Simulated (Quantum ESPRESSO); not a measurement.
# Carriers in AlN (4H polytype, cell built by hand), part 5 of 6

Wanted: the gap, valleys, effective masses and constant-relaxation-time transport of AlN (4H polytype, cell built by hand).

Quantum ESPRESSO 7.5; DFT PBEsol, scalar-relativistic, plane waves, GBRV ultrasoft pseudopotentials.

So far, gap on the ground-state mesh (eV): step 2 (a first look on a coarse mesh) 3.89; step 3 (relaxation) 4.01. The relaxed cell has a = 3.105, c = 10.056 Å (conventional setting).

**6. Bands along a path**

The levels are followed along a path through the zone.

A path through the symmetry points, for the eye.

Input file bands.in:

```
&control
  verbosity = 'high'
   calculation = 'bands'
   prefix = 'x'
   outdir = './tmp'
   pseudo_dir = './pseudo'
/
&system
  nbnd = 30
   ibrav = 0
   nat = 8
   ntyp = 2
   ecutwfc = 45.0
   ecutrho = 270.0
   occupations = 'fixed'
/
&electrons
  diago_full_acc = .true.
  diago_thr_init = 1.0d-9
   conv_thr = 1.0d-12
   mixing_beta = 0.7
   electron_maxstep = 100
/
ATOMIC_SPECIES
 Al     26.9815  Al.upf
 N      14.0070  N.upf
CELL_PARAMETERS angstrom
     3.104720174    0.000000000    0.000000000
    -1.552360087    2.688766542    0.000000000
     0.000000000    0.000000000   10.056145985
ATOMIC_POSITIONS crystal
 Al     0.666666667   0.333333333  -0.000191186
 Al     0.000000000   0.000000000   0.248735448
 Al     0.333333333   0.666666667   0.499808814
 Al     0.000000000   0.000000000   0.748735448
 N      0.666666667   0.333333333   0.188235592
 N      0.000000000   0.000000000   0.438220146
 N      0.333333333   0.666666667   0.688235592
 N      0.000000000   0.000000000   0.938220146
K_POINTS crystal
 75
   0.000000000  0.000000000  0.000000000 1
   0.062500000  0.000000000  0.000000000 1
   0.125000000  0.000000000  0.000000000 1
   0.187500000  0.000000000  0.000000000 1
   0.250000000  0.000000000  0.000000000 1
   0.312500000  0.000000000  0.000000000 1
   0.375000000  0.000000000  0.000000000 1
   0.437500000  0.000000000  0.000000000 1
      [... 67 more points cut here ...]
```

Run with:

```console
> OMP_NUM_THREADS=1 mpirun -n 4 pw.x -nk 4 -in bands.in > bands.out
```

The log of the run:

```text
[banner, memory and clock lines left out]
Program PWSCF v.7.5

     Atomic positions and unit cell read from directory:
     ./tmp/x.save/

     Message from routine setup:
     using ibrav=0 with symmetry is DISCOURAGED, use correct ibrav instead

     G-vector sticks info

     bravais-lattice index     =            0
     lattice parameter (alat)  =       5.8671  a.u.
     unit-cell volume          =     566.5050 (a.u.)^3
     number of atoms/cell      =            8
     number of atomic types    =            2
     number of electrons       =        32.00
     number of Kohn-Sham states=           30
     kinetic-energy cutoff     =      45.0000  Ry
     charge density cutoff     =     270.0000  Ry
     Exchange-correlation= SLA  PW   PSX  PSC
                           (   1   4  10   8   0   0   0)

     celldm(1)=   5.867071  celldm(2)=   0.000000  celldm(3)=   0.000000
     celldm(4)=   0.000000  celldm(5)=   0.000000  celldm(6)=   0.000000

     crystal axes: (cart. coord. in units of alat)
               a(1) = (   1.000000   0.000000   0.000000 )
               a(2) = (  -0.500000   0.866025   0.000000 )
               a(3) = (   0.000000   0.000000   3.238986 )

     reciprocal axes: (cart. coord. in units 2 pi/alat)
               b(1) = (  1.000000  0.577350 -0.000000 )
               b(2) = (  0.000000  1.154701  0.000000 )
               b(3) = (  0.000000 -0.000000  0.308739 )

     PseudoPot. # 1 for Al read from file:
     ./pseudo/Al.upf
     Pseudo is Ultrasoft + core correction, Zval =  3.0
     Using radial grid of  893 points,  3 beta functions with:
                l(1) =   0
                l(2) =   1
                l(3) =   2
     Q(r) pseudized with  8 coefficients,  rinner =    0.900   0.900   0.900
                                                       0.900   0.900

     PseudoPot. # 2 for N  read from file:
     ./pseudo/N.upf
     Pseudo is Ultrasoft + core correction, Zval =  5.0
     Using radial grid of  729 points,  4 beta functions with:
                l(1) =   0
                l(2) =   0
                l(3) =   1
                l(4) =   1
     Q(r) pseudized with  8 coefficients,  rinner =    0.900   0.900   0.900

     atomic species   valence    mass     pseudopotential
     Al                3.00    26.98150     Al( 1.00)
     N                 5.00    14.00700     N ( 1.00)

     12 Sym. Ops. (no inversion) found ( 6 have fractional translation)

   Cartesian axes

     site n.     atom                  positions (alat units)
         1        Al     tau(   1) = (   0.5000000   0.2886751  -0.0006192  )
         2        Al     tau(   2) = (   0.0000000   0.0000000   0.8056507  )
         3        Al     tau(   3) = (  -0.0000000   0.5773503   1.6188739  )
         4        Al     tau(   4) = (   0.0000000   0.0000000   2.4251438  )
         5        N      tau(   5) = (   0.5000000   0.2886751   0.6096925  )
         6        N      tau(   6) = (   0.0000000   0.0000000   1.4193890  )
         7        N      tau(   7) = (  -0.0000000   0.5773503   2.2291856  )
         8        N      tau(   8) = (   0.0000000   0.0000000   3.0388822  )

   Crystallographic axes

     site n.     atom                  positions (cryst. coord.)
         1        Al     tau(   1) = (  0.6666667  0.3333333 -0.0001912  )
         2        Al     tau(   2) = (  0.0000000  0.0000000  0.2487354  )
         3        Al     tau(   3) = (  0.3333333  0.6666667  0.4998088  )
         4        Al     tau(   4) = (  0.0000000  0.0000000  0.7487354  )
         5        N      tau(   5) = (  0.6666667  0.3333333  0.1882356  )
         6        N      tau(   6) = (  0.0000000  0.0000000  0.4382201  )
         7        N      tau(   7) = (  0.3333333  0.6666667  0.6882356  )
         8        N      tau(   8) = (  0.0000000  0.0000000  0.9382201  )

     number of k points=    75
                       cart. coord. in units 2pi/alat
        k(    1) = (   0.0000000   0.0000000   0.0000000), wk =   0.0266667
        k(    2) = (   0.0625000   0.0360844   0.0000000), wk =   0.0266667
        k(    3) = (   0.1250000   0.0721688   0.0000000), wk =   0.0266667
        k(    4) = (   0.1875000   0.1082532   0.0000000), wk =   0.0266667
        k(    5) = (   0.2500000   0.1443376   0.0000000), wk =   0.0266667
        k(    6) = (   0.3125000   0.1804220   0.0000000), wk =   0.0266667
        [...]

                       cryst. coord.
        k(    1) = (   0.0000000   0.0000000   0.0000000), wk =   0.0266667
        k(    2) = (   0.0625000   0.0000000   0.0000000), wk =   0.0266667
        k(    3) = (   0.1250000   0.0000000   0.0000000), wk =   0.0266667
        k(    4) = (   0.1875000  -0.0000000   0.0000000), wk =   0.0266667
        k(    5) = (   0.2500000   0.0000000   0.0000000), wk =   0.0266667
        k(    6) = (   0.3125000   0.0000000   0.0000000), wk =   0.0266667
        [...]

     Dense  grid:    42459 G-vectors     FFT dimensions: (  32,  32, 100)

     Smooth grid:    23253 G-vectors     FFT dimensions: (  25,  25,  90)

     Dynamical RAM for                 wfc:       1.32 MB

     Dynamical RAM for     wfc (w. buffer):       1.32 MB

     Dynamical RAM for           str. fact:       1.30 MB

     Dynamical RAM for           local pot:       0.00 MB

     Dynamical RAM for          nlocal pot:       3.00 MB

     Dynamical RAM for                qrad:       1.26 MB

     Dynamical RAM for          rho,v,vnew:       4.29 MB

     Dynamical RAM for           G-vectors:       2.61 MB

     Dynamical RAM for          h,s,v(r/c):       0.16 MB

     Dynamical RAM for          <psi|beta>:       0.03 MB

     Dynamical RAM for                 psi:       2.64 MB

     Dynamical RAM for                hpsi:       2.64 MB

     Dynamical RAM for                spsi:       2.64 MB

     Dynamical RAM for      wfcinit/wfcrot:       2.66 MB

     Dynamical RAM for           addusdens:      10.85 MB

     The potential is recalculated from file :
     ./tmp/x.save/charge-density

     Starting wfcs are   32 randomized atomic wfcs

     Band Structure Calculation
     Davidson diagonalization with overlap

     Computing kpt #:     1  of    19 on this pool

     Computing kpt #:     2  of    19 on this pool

     Computing kpt #:     3  of    19 on this pool

     Computing kpt #:     4  of    19 on this pool

     Computing kpt #:     5  of    19 on this pool

     Computing kpt #:     6  of    19 on this pool

     Computing kpt #:     7  of    19 on this pool

     Computing kpt #:     8  of    19 on this pool

     Computing kpt #:     9  of    19 on this pool

     Computing kpt #:    10  of    19 on this pool

     Computing kpt #:    11  of    19 on this pool

     Computing kpt #:    12  of    19 on this pool

     Computing kpt #:    13  of    19 on this pool

     Computing kpt #:    14  of    19 on this pool

     Computing kpt #:    15  of    19 on this pool

     Computing kpt #:    16  of    19 on this pool

     Computing kpt #:    17  of    19 on this pool

     Computing kpt #:    18  of    19 on this pool

     Computing kpt #:    19  of    19 on this pool

     ethr =  1.00E-09,  avg # of iterations = 28.6

     End of band structure calculation

          k = 0.0000 0.0000 0.0000 (  2885 PWs)   bands (ev):

    -8.1943  -7.3359  -7.2970  -6.0598   0.8682   3.5127   3.5773   6.2062
     6.2062   6.4513   6.4513   6.5169   6.5169   6.7863   6.7863   6.8781
    10.9306  13.0516  13.3280  13.7150  16.8958  16.9976  17.5961  17.7548
    17.7548  18.3469  18.3469  18.8047  18.8047  19.4259

          k = 0.0625 0.0361 0.0000 (  2893 PWs)   bands (ev):

    -8.1431  -7.2911  -7.2521  -6.0296   0.9290   3.5066   3.5738   5.9655
     6.1311   6.2795   6.3364   6.4133   6.4710   6.5431   6.7812   6.8581
    11.1884  13.1820  13.4572  13.9283  16.4885  16.6251  17.4422  17.8905
    17.9585  18.3675  18.4637  18.6731  18.9313  19.4262

          k = 0.1250 0.0722 0.0000 (  2889 PWs)   bands (ev):

    -7.9919  -7.1598  -7.1205  -5.9431   1.1096   3.4572   3.5361   5.3644
     5.7173   5.8908   5.9427   6.0937   6.3021   6.3470   6.7491   6.7963
    11.7849  13.3942  13.6919  14.4464  15.7204  16.1352  17.2274  17.8159
    17.9306  18.2745  18.7222  18.7828  19.1919  19.2527

          k = 0.1875 0.1083 0.0000 (  2877 PWs)   bands (ev):

    -7.7480  -6.9517  -6.9121  -5.8134   1.4043   3.2580   3.3754   4.6158
     4.9164   5.4559   5.6719   5.7013   6.1382   6.1736   6.6768   6.6864
    12.4515  13.2602  13.6174  14.9274  15.2136  16.0030  16.9641  17.4224
    17.6196  18.5572  18.8254  19.0067  19.1403  19.3140

     [... levels at further points cut ...]
          k = 0.3333 0.5774 0.0000 (  2868 PWs)   bands (ev):

    -5.6438  -5.6006  -5.5910  -5.5910   2.1006   2.2255   2.2255   2.5988
     2.5988   3.1324   4.0642   4.0642   4.5168   5.3327   5.3327   6.0922
    12.6159  12.6159  14.1317  14.1317  14.5730  16.4908  16.7249  16.7249
    18.2313  18.7072  18.8210  18.8210  19.5772  19.5772

     XML data file, pseudopotentials, collected wavefunctions
```

The job ended after 16 s (4 MPI ranks of Arm Neoverse V2, shared host; peak memory 0.08 GiB).

Electronic bands along the path, in eV, zero at the Fermi or highest occupied level of the dense run; v1 is the highest filled band, c1 the lowest empty one:

```csv
point,v4,v3,v2,v1,c1,c2,c3,c4
Γ,-0.36,-0.09,-0.09,0.00,4.05,6.17,6.45,6.84
halfway,-0.93,-0.90,-0.35,-0.30,5.82,6.01,6.31,7.93
M,-1.34,-1.30,-0.79,-0.59,3.89,4.53,6.82,7.10
halfway,-1.76,-1.52,-0.98,-0.91,4.72,5.58,6.80,7.74
K,-2.36,-1.54,-1.54,-0.79,5.74,5.74,7.25,7.25
halfway,-1.21,-1.21,-0.89,-0.42,6.12,6.62,6.71,6.91
Γ,-0.36,-0.09,-0.09,0.00,4.05,6.17,6.45,6.84
halfway,-0.28,-0.28,-0.12,-0.12,4.35,5.71,6.69,6.84
A,-0.18,-0.18,-0.18,-0.18,5.00,5.00,6.83,6.83
halfway,-0.67,-0.67,-0.49,-0.49,5.84,5.84,6.97,6.97
L,-1.38,-1.38,-0.84,-0.84,4.46,4.46,6.48,6.48
halfway,-1.84,-1.84,-1.03,-1.03,5.15,5.15,7.22,7.22
H,-1.47,-1.47,-1.32,-1.32,5.48,5.48,7.50,7.50
halfway,-1.20,-1.20,-0.50,-0.50,6.32,6.32,6.83,6.83
A,-0.18,-0.18,-0.18,-0.18,5.00,5.00,6.83,6.83
jump to L,-1.38,-1.38,-0.84,-0.84,4.46,4.46,6.48,6.48
halfway,-1.44,-1.08,-0.97,-0.66,4.09,4.57,6.64,6.78
M,-1.34,-1.30,-0.79,-0.59,3.89,4.53,6.82,7.10
jump to H,-1.47,-1.47,-1.32,-1.32,5.48,5.48,7.50,7.50
halfway,-2.04,-1.42,-1.42,-0.98,5.60,5.60,7.39,7.39
K,-2.36,-1.54,-1.54,-0.79,5.74,5.74,7.25,7.25
```

The path shows an indirect gap of 3.89 eV (valence top at Γ, conduction bottom at M). The least direct gap is 4.05 eV.

(Continued in part 6 of 6.)

[Launcher and loader lines and one remark on files are left out of these logs.]

[Logs are printed without paths, hosts, clocks, repeated set-up lines and the standing remarks that a program may print on its own settings, such as how far it seeks lower states.]

[Hosts, paths, dates, database ids (printed as entryN), source tags and the programs' standing remarks are cut or masked in the printed files.]
